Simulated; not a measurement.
**Mo(110) / 5.0 Å vacuum / Mo(110): how fine must the k-mesh be?**

How does the current of Mo(110) / 5.0 Å vacuum / Mo(110) move with the k-mesh?

Method: plane-wave DFT, PBE, PAW files; density and current solved under bias between two reservoirs (Landauer), atoms on ideal sites.

Most raw output is cut from this account.

### Step 1. The structure

The cell holds 22 atoms: 22 Mo. Its edges and angles: a = 2.725 Å, b = 2.725 Å, c = 63.505 Å, α = 90.0°, β = 90.0°, γ = 109.5°. It derives from Mo. Regions: left lead, 11 atoms (11 Mo); right lead, 11 atoms (11 Mo). Vacuum lies along c.

### Step 2. Transmission mesh of span 12 Å

This rung takes 4×4 points for the density and 6×6 for the transmission; the ladder names a rung by the width, 12 Å, that the transmission's count times the spacing of lattice rows has to reach. The coarsest rung comes first, to see how wrong a quick look can be.

input.yaml

```yaml
crystal:
  lattice:
    - [1.5735, -2.2252650404, 0.0]
    - [1.5735, 2.2252650404, 0.0]
    - [0.0, 0.0, 63.5053008079]
  atoms:
    - { symbol: Mo, position: [0.0, 0.0, 0.110227019] }
    - { symbol: Mo, position: [0.5, 0.5, 0.1452676379] }
    - { symbol: Mo, position: [0.0, 0.0, 0.1803082567] }
    - { symbol: Mo, position: [0.5, 0.5, 0.2153488756] }
    - { symbol: Mo, position: [0.0, 0.0, 0.2503894944] }
    - { symbol: Mo, position: [0.5, 0.5, 0.2854301133] }
    - { symbol: Mo, position: [0.0, 0.0, 0.3204707321] }
    - { symbol: Mo, position: [0.5, 0.5, 0.355511351] }
    - { symbol: Mo, position: [0.0, 0.0, 0.3905519698] }
    - { symbol: Mo, position: [0.5, 0.5, 0.4255925886] }
    - { symbol: Mo, position: [0.0, 0.0, 0.4606332075] }
    - { symbol: Mo, position: [0.0, 0.0, 0.5393667925] }
    - { symbol: Mo, position: [0.5, 0.5, 0.5744074114] }
    - { symbol: Mo, position: [0.0, 0.0, 0.6094480302] }
    - { symbol: Mo, position: [0.5, 0.5, 0.644488649] }
    - { symbol: Mo, position: [0.0, 0.0, 0.6795292679] }
    - { symbol: Mo, position: [0.5, 0.5, 0.7145698867] }
    - { symbol: Mo, position: [0.0, 0.0, 0.7496105056] }
    - { symbol: Mo, position: [0.5, 0.5, 0.7846511244] }
    - { symbol: Mo, position: [0.0, 0.0, 0.8196917433] }
    - { symbol: Mo, position: [0.5, 0.5, 0.8547323621] }
    - { symbol: Mo, position: [0.0, 0.0, 0.889772981] }
kpoints:
  mp_grid: { grid: [4, 4, 1] }
hamiltonian:
  xc: pbe
scf:
  occupations: { method: fermi_dirac, width: 0.1 }
  max_iter: 80
output:
  current_voltage:
    leads: [[4, 6], [15, 17]]
    bias: [0.5]
    kmesh: [6, 6]
    de: 0.036
    electrode_ends: [10, 11]
  write_potential: true
  write_density: true
  volumetric_format: npy
```

Command:

```
$ dft run input.yaml --threads 4 --pin off --max-ram 15360MiB --backend cpu --events-out ev --progress --plain --runs-dir out
```

Run time: 3.5 min. Hardware: 4 threads of Arm Neoverse V1, shared host; peak memory 4 GiB.

The run finished; it serves as a test, and its numbers are not taken as the result.

### Step 3. Transmission mesh of span 25 Å

This rung takes 8×8 points for the density and 10×10 for the transmission; the ladder names a rung by the width, 25 Å, that the transmission's count times the spacing of lattice rows has to reach.

Changes to input.yaml since step 2:

```diff
@@ -29,3 +29,3 @@
 kpoints:
-  mp_grid: { grid: [4, 4, 1] }
+  mp_grid: { grid: [8, 8, 1] }
 hamiltonian:
@@ -39,3 +39,3 @@
     bias: [0.5]
-    kmesh: [6, 6]
+    kmesh: [10, 10]
     de: 0.036
```

The job ended after 10 min (4 threads; peak memory 5.9 GiB).

The run finished; it serves as a test, and its numbers are not taken as the result.

### Step 4. Transmission mesh of span 50 Å

This rung takes 8×8 points for the density and 20×20 for the transmission; the ladder names a rung by the width, 50 Å, that the transmission's count times the spacing of lattice rows has to reach.

Changes to input.yaml since step 3:

```diff
@@ -39,3 +39,3 @@
     bias: [0.5]
-    kmesh: [10, 10]
+    kmesh: [20, 20]
     de: 0.036
```

The job ended after 14 min (4 threads; peak memory 5.9 GiB).

This step gave:

```
free energy                               : -109027.6882 eV
energy at zero smearing                   : -109027.4074 eV
Fermi energy                              : 15.31 eV
conductance at 0 V                        : 2.20e14 S/m²
conductance at 0 V per cell               : 0.1989 G₀
current at 0.5 V                          : 5.61e-6 A
voltage drop at 0.5 V                     : 0.4335 V
cell area                                 : 7.003 Å²
I/V at the lowest positive bias, per cell : 0.1449 G₀
```

Cell area 7.003 Å². Current through one cell, I against bias:

```
bias (V)  current through one cell, I (μA)
   0.000                                 0
   0.500                              5.61
```

Curves for up to five of the biases; the window between the two Fermi levels is ±V/2. Table of transmission per spin, zone mean by energy, zero at the mean Fermi level; read off at these points:

```
energy (eV)    0 V   0.5 V
     -0.540      -  0.0874
     -0.504      -   0.103
     -0.432      -   0.109
     -0.396      -   0.110
     -0.324      -   0.119
     -0.288  0.139   0.125
     -0.216  0.143   0.127
     -0.180  0.151   0.124
     -0.144  0.152   0.123
     -0.072  0.173   0.140
     -0.036  0.185   0.139
      0.000  0.200   0.141
      0.036  0.219   0.151
      0.072  0.211   0.150
      0.144  0.208   0.158
      0.180  0.208   0.174
      0.216  0.209   0.176
      0.288  0.234   0.181
      0.324      -   0.185
      0.396      -   0.197
      0.432      -   0.191
      0.504      -   0.199
      0.540      -   0.189
```

Open channels of the leads at 0 V, zone mean against energy, zero at the Fermi level:

```
energy (eV)  channels left  channels right
     -0.288           1.06            1.06
     -0.252              1               1
     -0.216           0.99            0.99
     -0.180           1.01            1.01
     -0.144           0.99            0.99
     -0.108           1.01            1.01
     -0.072           1.05            1.05
     -0.036           1.07            1.07
      0.000            1.1             1.1
      0.036           1.08            1.08
      0.072           1.06            1.06
      0.108           1.07            1.07
      0.144           1.14            1.14
      0.180           1.16            1.16
      0.216           1.16            1.16
      0.252           1.23            1.23
      0.288           1.26            1.26
```

Table of Hartree potential energy less that at 0 V, planar mean, 0.5 V by z:

```
z (Å)  Hartree potential energy less that at 0 V, planar mean, 0.5 V (eV)
    2                                                               0.103
    4                                                               0.201
    6                                                               0.257
    8                                                               0.253
   10                                                               0.253
   12                                                               0.250
   14                                                               0.247
   16                                                               0.240
   18                                                               0.236
   20                                                               0.225
   22                                                               0.218
   24                                                               0.205
   26                                                               0.192
   28                                                               0.182
   30                                                               0.188
   32                                                             -0.0926
   34                                                              -0.198
   36                                                              -0.195
   38                                                              -0.196
   40                                                              -0.204
   42                                                              -0.215
   44                                                              -0.218
   46                                                              -0.227
   48                                                              -0.234
   50                                                              -0.240
   52                                                              -0.244
   54                                                              -0.246
   56                                                              -0.246
   58                                                              -0.247
   60                                                              -0.173
   62                                                             -0.0738
```

The biased cycles converged, and the potential of a lead differs from one period to the next by at most 99 meV, more than the few hundredths of an eV wanted.

### Step 5. Transmission mesh of span 90 Å

This rung takes 11×11 points for the density and 36×36 for the transmission; the ladder names a rung by the width, 90 Å, that the transmission's count times the spacing of lattice rows has to reach.

Changes to input.yaml since step 4:

```diff
@@ -29,3 +29,3 @@
 kpoints:
-  mp_grid: { grid: [8, 8, 1] }
+  mp_grid: { grid: [11, 11, 1] }
 hamiltonian:
@@ -39,3 +39,3 @@
     bias: [0.5]
-    kmesh: [20, 20]
+    kmesh: [36, 36]
     de: 0.036
```

The job ended after 31 min (4 threads; peak memory 7.4 GiB; 1.7 h of CPU time).

This step gave:

| Property | Result |
| --- | --- |
| free energy | -109027.6746 eV |
| energy at zero smearing | -109027.3938 eV |
| Fermi energy | 15.32 eV |
| conductance at 0 V | 2.17e14 S/m² |
| conductance at 0 V per cell | 0.1959 G₀ |
| current at 0.5 V | 5.92e-6 A |
| voltage drop at 0.5 V | 0.4292 V |
| I/V at the lowest positive bias, per cell | 0.1529 G₀ |

Cell area 7.003 Å². Table of current through one cell, I by bias:

```
bias (V)  current through one cell, I (μA)
   0.000                                 0
   0.500                              5.92
```

Curves for up to five of the biases; the window between the two Fermi levels is ±V/2. Table of transmission per spin, zone mean by energy, zero at the mean Fermi level; read off at these points:

```
energy (eV)    0 V   0.5 V
     -0.540      -  0.0967
     -0.504      -   0.102
     -0.468      -   0.107
     -0.432      -   0.105
     -0.396      -   0.105
     -0.360      -   0.109
     -0.324      -   0.107
     -0.288  0.154   0.108
     -0.252  0.158   0.116
     -0.216  0.163   0.121
     -0.180  0.165   0.128
     -0.144  0.161   0.139
     -0.108  0.170   0.137
     -0.072  0.179   0.142
     -0.036  0.187   0.147
      0.000  0.199   0.154
      0.036  0.210   0.155
      0.072  0.206   0.161
      0.108  0.207   0.167
      0.144  0.204   0.175
      0.180  0.211   0.178
      0.216  0.228   0.185
      0.252  0.241   0.185
      0.288  0.240   0.188
      0.324      -   0.189
      0.360      -   0.183
      0.396      -   0.184
      0.432      -   0.200
      0.468      -   0.203
      0.504      -   0.209
      0.540      -   0.217
```

The open channels of the leads at 0 V, zone mean by energy, zero at the Fermi level:

```
energy (eV)  channels left  channels right
     -0.288           1.01            1.01
     -0.252           1.02            1.02
     -0.216           1.02            1.02
     -0.180           1.03            1.03
     -0.144           1.04            1.04
     -0.108           1.06            1.06
     -0.072           1.07            1.07
     -0.036           1.10            1.10
      0.000           1.12            1.12
      0.036           1.10            1.10
      0.072           1.11            1.11
      0.108           1.10            1.10
      0.144           1.08            1.08
      0.180           1.08            1.08
      0.216           1.22            1.22
      0.252           1.30            1.30
      0.288           1.35            1.35
```

The Hartree potential energy less that at 0 V, planar mean, 0.5 V by z:

```
z (Å)  Hartree potential energy less that at 0 V, planar mean, 0.5 V (eV)
    2                                                               0.103
    4                                                               0.201
    6                                                               0.256
    8                                                               0.253
   10                                                               0.253
   12                                                               0.250
   14                                                               0.248
   16                                                               0.241
   18                                                               0.234
   20                                                               0.224
   22                                                               0.215
   24                                                               0.203
   26                                                               0.182
   28                                                               0.171
   30                                                               0.158
   32                                                             -0.0731
   34                                                              -0.192
   36                                                              -0.175
   38                                                              -0.193
   40                                                              -0.202
   42                                                              -0.210
   44                                                              -0.216
   46                                                              -0.225
   48                                                              -0.233
   50                                                              -0.240
   52                                                              -0.243
   54                                                              -0.244
   56                                                              -0.244
   58                                                              -0.244
   60                                                              -0.171
   62                                                             -0.0720
```

The conductance at 0 V is 2.2e14 S/m², 1.5 % under the 2.2e14 S/m² of the last finished run.

### Step 6. The ladder

This step: plane-wave DFT, PBE, PAW files; density and current solved under bias between two reservoirs (Landauer), atoms on ideal sites; current against the mesh across the current.

The current at 0.5 V by span of the transmission's mesh:

```
span of the transmission's mesh (Å)  current at 0.5 V (μA)
                               12.0                   6.99
                               25.0                   4.89
                               50.0                   5.61
                               90.0                   5.92
```

The conductance at 0 V by span of the transmission's mesh:

```
span of the transmission's mesh (Å)  conductance at 0 V (S/m²)
                               12.0                     2.9e14
                               25.0                     2.3e14
                               50.0                     2.2e14
                               90.0                     2.2e14
```

### Step 7. Results

| Quantity | Value |
| --- | --- |
| current at 0.5 V, least span asked of the mesh across the current 50 Å | 5.615 µA |
| current at 0.5 V, least span asked of the mesh across the current 90 Å | 5.922 µA |

Over the ladder the current at 0.5 V spans 43 %. Against the dearest finished run (31 min), the cheapest (3.5 min) is 18 % off in the current and the next-dearest (14 min) 5.2 %. The dearest run is a reference, not a converged limit. Both meshes change along the ladder, but the two middle rungs share the density's mesh: between them the current moves by 15 %, the effect of the transmission's mesh alone. On every other k-point the current of the dearest run differs by up to 1.8 % (at 0.5 V), a sign, though no proof, that the mesh serves. The drop across the junction at 0.5 V runs from 0.429 to 0.445 V, and the leads' misfit from 56 to 99 meV.

[Logs are printed without paths, hosts, clocks, repeated set-up lines and the standing remarks that a program may print on its own settings, such as how far it seeks lower states.]

[Hosts, paths, dates, database ids (printed as entryN), source tags and the programs' standing remarks are cut or masked in the printed files.]
